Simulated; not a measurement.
**The MXene Hf3C2 with F ends: bands and core levels**

Wanted: the XPS lines and the band structure of the MXene Hf3C2 with F ends. Spin–orbit coupling is left out of the bands throughout.

Calculated with an electronic-structure code; DFT, LDA, plane-wave PAW, default files, scalar-relativistic.

## Step 1: Set-up

The cell holds 7 atoms: 2 F, 3 Hf and 2 C. Cell: a = 3.250 Å, b = 3.250 Å, c = 22.300 Å, α = 90.0°, β = 90.0°, γ = 120.0°. It derives from Hf3C2. How the cell was made: MXene sheet; termination: F; lattice typed at the start. Regions: L1, 1 atom (1 F); L2, 1 atom (1 Hf); L3, 1 atom (1 C); in, 2 atoms (1 Hf and 1 C); rest, 2 atoms (1 Hf and 1 F). Vacuum lies along c.

## Step 2: Relaxing the atoms

The cut or typed positions aren't at rest, and spectra shift with geometry, so the relaxation comes first.

input.yaml reads:

```yaml
crystal:
  lattice:
    - [3.25, 0.0, 0.0]
    - [-1.625, 2.8145825623, 0.0]
    - [0.0, 0.0, 22.3]
  atoms:
    - { symbol: F, position: [0.666666667, 0.333333333, 0.66367713] }
    - { symbol: Hf, position: [0.333333333, 0.666666667, 0.607623318] }
    - { symbol: C, position: [0.0, 0.0, 0.553811659] }
    - { symbol: Hf, position: [0.666666667, 0.333333333, 0.5] }
    - { symbol: C, position: [0.333333333, 0.666666667, 0.446188341] }
    - { symbol: Hf, position: [0.0, 0.0, 0.392376682] }
    - { symbol: F, position: [0.666666667, 0.333333333, 0.33632287] }
kpoints:
  mp_grid: { grid: [12, 12, 1] }
scf:
  occupations: { method: fermi_dirac, width: 0.05 }
  n_extra_bands: 8
hamiltonian:
  xc: lda
  pseudopotentials: { kind: paw }
output:
  forces: true
  write_potential: true
  volumetric_format: []
relax:
  f_tol: 0.03
  max_steps: 45
  cell: { fix: [c, alpha, beta] }
```

Run with:

```bash
dft run input.yaml --threads 8 --pin off --max-ram 12288MiB --backend cpu --events-out ev --progress --plain --runs-dir out
```

Numbers of over 12 decimals in the logs are rounded to 6 here.

The program printed:

```text
scf.n_extra_bands = 8 over 50 filled bands (N_el = 100.0): the run solves 58 bands
Engine: dft, aarch64-unknown-linux-gnu
Pseudopotentials: kind: paw
Pseudopotential: F, paw, valence charge 7, recommended cutoff 420 eV (normal), F.paw
Pseudopotential: Hf, paw, valence charge 26, recommended cutoff 420 eV (normal), Hf.paw
Pseudopotential: C, paw, valence charge 4, recommended cutoff 420 eV (normal), C.paw
Functional definition: SPW92
  exchange = slater_x
  correlation = pw_c
Crystal: 7 atoms, lattice volume = 203.987 Å³
Basis set: ecut = 420 eV, 4035 PW (Γ)
Bands: 58, of which v1, the nominal top of the filled ones, is band 50 counted from 1 (49 counted from 0)
Symmetry: 12 space group operations
Space group: P-3m1 (ITA 164), of the structure as read, at distance tolerance 5.9e-5 Å
k-points: 19 of 144
Non-local potential: F, projectors of the file, l = 0: 2, l = 1: 2, l = 2: 1
Non-local potential: Hf, projectors of the file, l = 0: 3, l = 1: 2, l = 2: 2, l = 3: 3
Non-local potential: C, projectors of the file, l = 0: 2, l = 1: 2, l = 2: 1
PAW form: soft (Blöchl's): semilocal exchange-correlation on the pseudo side does not see the compensation charge
PAW frozen core: F, regenerated for the run's functional, and the local potential with it (the file was generated under x = pbe(κ = 0.804, μ = 0.219515), c = pbe(β = 0.066725))
PAW frozen core: Hf, regenerated for the run's functional, and the local potential with it (the file was generated under x = pbe(κ = 0.804, μ = 0.219515), c = pbe(β = 0.066725))
PAW frozen core: C, regenerated for the run's functional, and the local potential with it (the file was generated under x = pbe(κ = 0.804, μ = 0.219515), c = pbe(β = 0.066725))
PAW one-centre angular grid: F, 110 points (default); XC on 64 Gauss nodes
PAW one-centre angular grid: Hf, 590 points (default); XC on 64 Gauss nodes
PAW one-centre angular grid: C, 110 points (default); XC on 64 Gauss nodes
Initial density: superposition of atomic densities (neutral atoms: chi_scale 0, normalization atom), corrected by the library's trained network
Initial wavefunctions: pseudopotential atomic-orbital guess
Functional: x = slater, c = lda
SCF iter   1: F=—  HF=-48511.490801 eV  |F-HF|=—  |Δ(HF+E_count)|=         —  Δρ=9.55e-3  dr2=3.02e-1  ethr=1.77e-3  ⟨swp⟩=7.2  Hψ=4669  notcnv=0  defer=8
preconditioner: auto → LDOS  [metal: Δε(μ)=0.070 eV  Ē_g=17.247 eV  σ=0.050 eV  W_gap=0.31  n_scr=58 (ndim 8)  ℏωp=25.2 eV  f_vac=0.594  D(μ)=1.54/eV (n_scr^D=8)  β→1.0]
SCF iter   2: F=—  HF=-48511.455095 eV  |F-HF|=—  |Δ(HF+E_count)|=   3.57e-2  Δρ=7.56e-3  dr2=7.27e-2  ethr=3.02e-4  ⟨swp⟩=3.9  Hψ=2301  notcnv=0  defer=24
SCF iter   3: F=—  HF=-48511.436575 eV  |F-HF|=—  |Δ(HF+E_count)|=   1.85e-2  Δρ=2.02e-3  dr2=5.58e-3  ethr=7.27e-5  ⟨swp⟩=2.5  Hψ=1981  notcnv=0  defer=23
SCF iter   4: F=—  HF=-48511.434400 eV  |F-HF|=—  |Δ(HF+E_count)|=   2.18e-3  Δρ=3.78e-4  dr2=2.55e-4  ethr=5.58e-6  ⟨swp⟩=3.3  Hψ=2518  notcnv=0  defer=22
SCF iter   5: F=—  HF=-48511.434329 eV  |F-HF|=—  |Δ(HF+E_count)|=   7.09e-5  Δρ=1.00e-4  dr2=1.27e-5  ethr=2.55e-7  ⟨swp⟩=2.7  Hψ=2259  notcnv=0  defer=22
SCF iter   6: F=—  HF=-48511.434186 eV  |F-HF|=—  |Δ(HF+E_count)|=   1.44e-4  Δρ=3.68e-5  dr2=2.00e-6  ethr=1.27e-8  ⟨swp⟩=2.7  Hψ=2247  notcnv=0  defer=22
SCF iter   7: F=—  HF=-48511.434186 eV  |F-HF|=—  |Δ(HF+E_count)|=   1.31e-7  Δρ=1.11e-5  dr2=2.10e-7  ethr=2.00e-9  ⟨swp⟩=2.5  Hψ=2061  notcnv=0  defer=22
SCF iter   8: F=-48511.434186 eV  HF=-48511.434186 eV  |F-HF|=2.27e-8  |Δ(HF+E_count)|=   2.06e-7  Δρ=3.76e-6  dr2=2.50e-8  ethr=1.00e-10  ⟨swp⟩=12.8  Hψ=10927  notcnv=0
SCF 1 converged in 8 iterations: F = -48511.434186 eV  dr2 = 2.50e-8
  greatest PAW one-centre occupation: 0.998 electrons in one spin orbital (limit 2), on the Hf atom at site 5 (counted from 0), in its partial waves of l = 3
relax step   1: F+E_penalty+E_count = -48511.43418595 eV  Δ(F+E_penalty+E_count) = +0.000e0 eV  max|allowed force component| = 2.721e0 eV/Å  Δτ_max = 0.0000 Å  P = +1.879 GPa  Ω = 203.987 Å³  fix = [c, alpha, beta]  reactions: c +4.418 GPa  (8 SCF iters, dr2 threshold 1.00e-7 eV, accepted)
Crystal: 7 atoms, lattice volume = 200.940 Å³
Basis set: ecut = 420 eV, 3999 PW (Γ)
Initial density: handed on by an earlier stage of this run
Initial wavefunctions: those handed on with the density
iter 1 solved again at ethr=2.68e-3 eV; its pass at ethr=3.10e-3 eV (dr2=2.68e0 eV) is discarded
SCF iter   1: F=—  HF=-48512.310511 eV  |F-HF|=—  |Δ(HF+E_count)|=         —  Δρ=1.83e-2  dr2=2.68e0  ethr=2.68e-3  ⟨swp⟩=1.3  Hψ=5504  notcnv=0
preconditioner: auto → LDOS  [metal: Δε(μ)=0.063 eV  Ē_g=17.104 eV  σ=0.050 eV  W_gap=0.30  n_scr=58 (ndim 8)  ℏωp=25.4 eV  f_vac=0.580  D(μ)=2.45/eV (n_scr^D=10)  β→1.0]
SCF iter   2: F=—  HF=-48511.926477 eV  |F-HF|=—  |Δ(HF+E_count)|=   3.84e-1  Δρ=8.89e-3  dr2=1.40e-1  ethr=2.68e-3  ⟨swp⟩=3.2  Hψ=2288  notcnv=0  defer=13
SCF iter   3: F=—  HF=-48511.877054 eV  |F-HF|=—  |Δ(HF+E_count)|=   4.94e-2  Δρ=1.77e-3  dr2=7.16e-3  ethr=1.40e-4  ⟨swp⟩=3.1  Hψ=2295  notcnv=0  defer=21
SCF iter   4: F=—  HF=-48511.874675 eV  |F-HF|=—  |Δ(HF+E_count)|=   2.38e-3  Δρ=8.07e-4  dr2=2.37e-3  ethr=7.16e-6  ⟨swp⟩=2.5  Hψ=2325  notcnv=0  defer=21
SCF iter   5: F=—  HF=-48511.872894 eV  |F-HF|=—  |Δ(HF+E_count)|=   1.78e-3  Δρ=1.92e-4  dr2=5.79e-5  ethr=2.37e-6  ⟨swp⟩=2.7  Hψ=2117  notcnv=0  defer=21
SCF iter   6: F=—  HF=-48511.872753 eV  |F-HF|=—  |Δ(HF+E_count)|=   1.41e-4  Δρ=6.15e-5  dr2=9.61e-6  ethr=5.79e-8  ⟨swp⟩=2.3  Hψ=1865  notcnv=0  defer=21
SCF iter   7: F=-48511.872752 eV  HF=-48511.872753 eV  |F-HF|=5.21e-7  |Δ(HF+E_count)|=   4.89e-7  Δρ=2.08e-5  dr2=5.30e-7  ethr=7.00e-10  ⟨swp⟩=10.8  Hψ=11397  notcnv=0
SCF 2 converged in 7 iterations: F = -48511.872752 eV  dr2 = 5.30e-7
relax step   2: F+E_penalty+E_count = -48511.87275227 eV  Δ(F+E_penalty+E_count) = -4.386e-1 eV  max|allowed force component| = 4.486e-1 eV/Å  Δτ_max = 0.1981 Å  P = -0.110 GPa  Ω = 200.940 Å³  energy of the carried Pulay correction = +5.081e-3 eV  fix = [c, alpha, beta]  reactions: c -1.125 GPa  (7 SCF iters, dr2 threshold 7.00e-7 eV, accepted)
Crystal: 7 atoms, lattice volume = 201.082 Å³
iter 1 solved again at ethr=4.77e-5 eV; its pass at ethr=3.10e-3 eV (dr2=4.77e-2 eV) is discarded
SCF iter   1: F=—  HF=-48511.891250 eV  |F-HF|=—  |Δ(HF+E_count)|=         —  Δρ=3.56e-3  dr2=4.28e-2  ethr=4.77e-5  ⟨swp⟩=2.7  Hψ=4591  notcnv=0
preconditioner: auto → LDOS  [metal: Δε(μ)=0.090 eV  Ē_g=17.292 eV  σ=0.050 eV  W_gap=0.41  n_scr=58 (ndim 8)  ℏωp=25.4 eV  f_vac=0.587  D(μ)=1.82/eV (n_scr^D=8)  β→1.0]
SCF iter   2: F=—  HF=-48511.884714 eV  |F-HF|=—  |Δ(HF+E_count)|=   6.54e-3  Δρ=1.70e-3  dr2=6.52e-3  ethr=4.28e-5  ⟨swp⟩=2.6  Hψ=1668  notcnv=0
SCF iter   3: F=—  HF=-48511.883327 eV  |F-HF|=—  |Δ(HF+E_count)|=   1.39e-3  Δρ=5.61e-4  dr2=8.08e-4  ethr=6.52e-6  ⟨swp⟩=3.0  Hψ=1900  notcnv=0
SCF iter   4: F=—  HF=-48511.883108 eV  |F-HF|=—  |Δ(HF+E_count)|=   2.19e-4  Δρ=1.52e-4  dr2=1.04e-4  ethr=8.08e-7  ⟨swp⟩=2.9  Hψ=2314  notcnv=0
SCF iter   5: F=—  HF=-48511.882943 eV  |F-HF|=—  |Δ(HF+E_count)|=   1.65e-4  Δρ=3.89e-5  dr2=2.60e-6  ethr=1.04e-7  ⟨swp⟩=2.5  Hψ=2077  notcnv=0
SCF iter   6: F=-48511.882944 eV  HF=-48511.882944 eV  |F-HF|=3.75e-7  |Δ(HF+E_count)|=   9.30e-7  Δρ=1.41e-5  dr2=4.83e-7  ethr=7.00e-10  ⟨swp⟩=12.5  Hψ=12112  notcnv=0
SCF 3 converged in 6 iterations: F = -48511.882944 eV  dr2 = 4.83e-7
relax step   3: F+E_penalty+E_count = -48511.88294365 eV  Δ(F+E_penalty+E_count) = -1.019e-2 eV  max|allowed force component| = 2.234e-1 eV/Å  Δτ_max = 0.0425 Å  P = +0.811 GPa  Ω = 201.082 Å³  energy of the carried Pulay correction = +4.844e-3 eV  fix = [c, alpha, beta]  reactions: c +0.568 GPa  (6 SCF iters, dr2 threshold 7.00e-7 eV, accepted)
[...]
relax step   4: F+E_penalty+E_count = -48511.88615564 eV  Δ(F+E_penalty+E_count) = -3.212e-3 eV  max|allowed force component| = 3.707e-2 eV/Å  Δτ_max = 0.0050 Å  P = +0.105 GPa  Ω = 202.463 Å³  energy of the carried Pulay correction = +2.532e-3 eV  fix = [c, alpha, beta]  reactions: c +0.127 GPa  (5 SCF iters, dr2 threshold 7.00e-7 eV, accepted)
[...]
relax step   5: F+E_penalty+E_count = -48511.88627308 eV  Δ(F+E_penalty+E_count) = -1.174e-4 eV  max|allowed force component| = 8.731e-3 eV/Å  Δτ_max = 0.0037 Å  P = +0.032 GPa  Ω = 202.480 Å³  energy of the carried Pulay correction = +2.504e-3 eV  fix = [c, alpha, beta]  reactions: c +0.023 GPa  (4 SCF iters, dr2 threshold 8.59e-8 eV, accepted)
Initial wavefunctions: pseudopotential atomic-orbital guess (no wavefunctions were taken with the density)
iter 1 solved again at ethr=6.63e-8 eV; its pass at ethr=3.10e-3 eV (dr2=6.63e-5 eV) is discarded
SCF iter   1: F=—  HF=-48511.884209 eV  |F-HF|=—  |Δ(HF+E_count)|=         —  Δρ=4.71e-5  dr2=7.62e-7  ethr=6.63e-8  ⟨swp⟩=7.2  Hψ=8704  notcnv=0
preconditioner: auto → LDOS  [metal: Δε(μ)=0.089 eV  Ē_g=17.251 eV  σ=0.050 eV  W_gap=0.41  n_scr=58 (ndim 8)  ℏωp=25.3 eV  f_vac=0.586  D(μ)=1.84/eV (n_scr^D=8)  β→1.0]
SCF iter   2: F=—  HF=-48511.884070 eV  |F-HF|=—  |Δ(HF+E_count)|=   1.39e-4  Δρ=2.79e-5  dr2=9.20e-7  ethr=7.62e-10  ⟨swp⟩=3.2  Hψ=2710  notcnv=0
SCF iter   3: F=—  HF=-48511.884070 eV  |F-HF|=—  |Δ(HF+E_count)|=   3.46e-7  Δρ=5.82e-6  dr2=7.14e-8  ethr=7.62e-10  ⟨swp⟩=2.2  Hψ=2059  notcnv=0
SCF iter   4: F=—  HF=-48511.884070 eV  |F-HF|=—  |Δ(HF+E_count)|=   4.08e-8  Δρ=2.50e-6  dr2=7.44e-9  ethr=7.14e-11  ⟨swp⟩=2.4  Hψ=2163  notcnv=0
SCF iter   5: F=—  HF=-48511.884070 eV  |F-HF|=—  |Δ(HF+E_count)|=   3.14e-9  Δρ=2.94e-7  dr2=1.42e-10  ethr=7.44e-12  ⟨swp⟩=3.1  Hψ=2595  notcnv=0
SCF iter   6: F=-48511.884070 eV  HF=-48511.884070 eV  |F-HF|=0.00e0  |Δ(HF+E_count)|=    0.00e0  Δρ=1.18e-7  dr2=4.38e-11  ethr=1.00e-12  ⟨swp⟩=11.1  Hψ=8080  notcnv=0
SCF 6 converged in 6 iterations: F = -48511.884070 eV  dr2 = 4.38e-11
relax step   6: F+E_penalty+E_count = -48511.88406988 eV  Δ(F+E_penalty+E_count) = +2.203e-3 eV  max|allowed force component| = 8.514e-3 eV/Å  Δτ_max = 0.0000 Å  P = +0.007 GPa  Ω = 202.480 Å³  fix = [c, alpha, beta]  reactions: c +0.005 GPa  stress off target by 7.77e-3 GPa on what of the cell is left free  SCF on the basis re-selected at this cell (its energy is not comparable with the rows above)  (6 SCF iters)
basis re-selected at this cell: Δ(F+E_penalty+E_count) = +2.203e-3 eV, ΔP = -0.025 GPa vs the last step (what re-selecting the basis moved, of the pressure what is left beyond the Pulay correction that the steps carried, after the strain that the cell walked since its last selection, with what the two solves' SCF thresholds leave and, on support functions, any second-order correction that the steps lacked; it is no m [...]
WARN: The output density's exchange-correlation potential varies sharply where the density is thin. Do not read a vacuum level from v_tot or v_xc, or from such a field of the output density. On a cell that repeats whose density bears no net charge and no dipole along the vacuum's axis use v_es (v_loc + v_h of the components); under efield.dipole_correction with no amplitude use v_es + v_field, which holds any externa [...]
SCF converged after 6 iterations
Free energy (F): -48511.884070 eV
Harris-Foulkes:  -48511.884070 eV  (|F-HF|=0.00e0)
Internal energy: -48511.869421 eV  (E = F + TS)
E sigma→0 (E₀):  -48511.876745 eV
Entropy (-TS):   -0.014649 eV (-2.093 meV/atom)
Fermi energy:    6.122591 eV
--- Per-component energies (eV) ---
  E_band       = -1137.257257
  E_kinetic    = 1871.107720
  E_local      = -165561.204028  (includes V_loc(G=0)·N_el)
  E_nonlocal   = -3488.520917
  E_hartree    = 81537.693192
  E_xc         = -1149.085695
  E_vxc        = -1127.095835  (∫ρ·V_xc dr)
  E_paw        = -20616.686681  (= ΣΔE_a)
  E_vpaw       = 4093.063685  (= ΣTr[D̂ρ^β])
  E_aug_tail   = 0.004072  (compensation charges beyond the density's cutoff)
  E_ewald      = 58887.099021
  E_core_change = 7.723896  (= ΣΔE_core)
  E_smearing   = -0.014649  (= −TS)
  E_closure    = -0.000000  (closes the sum)
  Σ components = -48511.884070   (vs F -48511.884070, Δ=0.00e0)
--- Forces (eV/Å), atoms counted from 1 ---
  atom   1  F     -0.00000000     0.00000000     0.00519841
  atom   2  Hf     0.00000000    -0.00000000    -0.00851370
  atom   3  C     -0.00000000     0.00000000     0.00437081
  atom   4  Hf     0.00000000     0.00000000     0.00000000
  atom   5  C     -0.00000000    -0.00000000    -0.00437081
  atom   6  Hf     0.00000000     0.00000000     0.00851370
  atom   7  F      0.00000000    -0.00000000    -0.00519841
  max |Σ_I F_I| component: 1.85e-17 eV/Å
--- Stress (GPa, compression-positive) ---
        0.007774       0.000000       0.000000
        0.000000       0.007774      -0.000000
        0.000000      -0.000000       0.004788
  P = ⅓ Tr σ = 0.0068 GPa (0.068 kbar)
--- Band table (eV; the first three rows and the last of 19) ---
  k-point 0: bands = [... 46 lower, 2.8584, 3.5757, 3.5757, 6.2871, 6.2871, 6.6134, 7.0929, 7.3229, ... 4 higher]
  k-point 1: bands = [... 46 lower, 2.9016, 3.2343, 3.5163, 5.9443, 6.4657, 6.6326, 7.1073, 7.4444, ... 4 higher]
  k-point 2: bands = [... 46 lower, 2.5560, 2.8589, 3.4036, 5.2459, 6.5679, 6.9714, 7.3831, 7.7739, ... 4 higher]
  k-point 18: bands = [... 46 lower, 2.0366, 2.5282, 2.5282, 7.0941, 7.0941, 7.6038, 8.2005, 8.2005, ... 4 higher]
--- Relaxed structure (5 steps of the walk, 5 accepted, 1 SCFs on fresh bases) ---
  F+E_penalty+E_count = -48511.88406988 eV   max|allowed force component| = 8.514e-3 eV/Å   (the final SCF, on the basis selected at the relaxed cell)
  cell:  # Å, volume = 202.4797 Å³
    - [3.237972, 0.0, 0.0]
    - [-1.618986, 2.804166, 0.0]
    - [0.0, 0.0, 22.3]
  atoms:
    - { symbol: F, position: [0.666667, 0.333333, 0.669170] }
    - { symbol: Hf, position: [0.333333, 0.666667, 0.611158] }
    - { symbol: C, position: [1.208406012348991e-17, -2.907726968487035e-17, 0.561742] }
    - { symbol: Hf, position: [0.666667, 0.333333, 0.5] }
    - { symbol: C, position: [0.333333, 0.666667, 0.438258] }
    - { symbol: Hf, position: [1.2084060123489907e-17, -2.907726968487036e-17, 0.388842] }
    - { symbol: F, position: [0.666667, 0.333333, 0.330830] }
```

Run time: 20 s. Hardware: 8 threads of Arm Neoverse N1, shared host; peak memory 0.93 GiB; 2.4 min of CPU time.

Relaxation path:

| step | energy less that of the first step (eV) | largest force component (eV/Å) | pressure (GPa) | volume (Å³) |
| --- | --- | --- | --- | --- |
| 1 | 0.0000 | 2.7212 | 1.88 | 203.99 |
| 2 | -0.4386 | 0.4486 | -0.11 | 200.94 |
| 3 | -0.4488 | 0.2234 | 0.81 | 201.08 |
| 4 | -0.4520 | 0.0371 | 0.11 | 202.46 |
| 5 | -0.4521 | 0.0087 | 0.03 | 202.48 |
| 6* | -0.4499 | 0.0085 | 0.01 | 202.48 |

Relaxation steps marked * repeat the geometry before them on a plane-wave basis chosen anew for their cell, so energy and pressure can jump there.

Forces are held to the 12 operations that the run works with; a distortion that breaks them can't arise in this run.

| cell as run | before | after | change |
| --- | --- | --- | --- |
| a (Å) | 3.250 | 3.238 | -0.4 % |
| b (Å) | 3.250 | 3.238 | -0.4 % |

The atoms that moved most (Å, along periodic axes as changes of fractional coordinates times the final cell, across vacuum about the mean position):

```csv
atom,dx,dy,dz,length
C5,0.000,0.000,-0.177,0.177
C3,0.000,0.000,0.177,0.177
F7,0.000,0.000,-0.122,0.122
F1,0.000,0.000,0.122,0.122
Hf6,0.000,0.000,-0.079,0.079
Hf2,0.000,0.000,0.079,0.079
```

This step gave:

| Property | Result |
| --- | --- |
| free energy | -48511.8841 eV |
| energy at zero smearing | -48511.8767 eV |
| smearing term TS | 0.01465 eV |
| Fermi energy | 6.123 eV |
| symmetry operations | 12 |
| pressure | 0.006778 GPa |
| work function, upper face | 3.458 eV |
| work function, lower face | 3.458 eV |

The relaxation ends with a largest force component of 0.0085 eV/Å.

(Part 1 of 3 ends here.)

[Logs are printed without paths, hosts, clocks, repeated set-up lines and the standing remarks that a program may print on its own settings, such as how far it seeks lower states.]

[Hosts, paths, dates, database ids (printed as entryN), source tags and the programs' standing remarks are cut or masked in the printed files.]

[Maps of the electrostatic potential energy from the program leave out the sawtooth potential of an applied field or a dipole correction, so their vacuum need not be flat; work functions include it.]
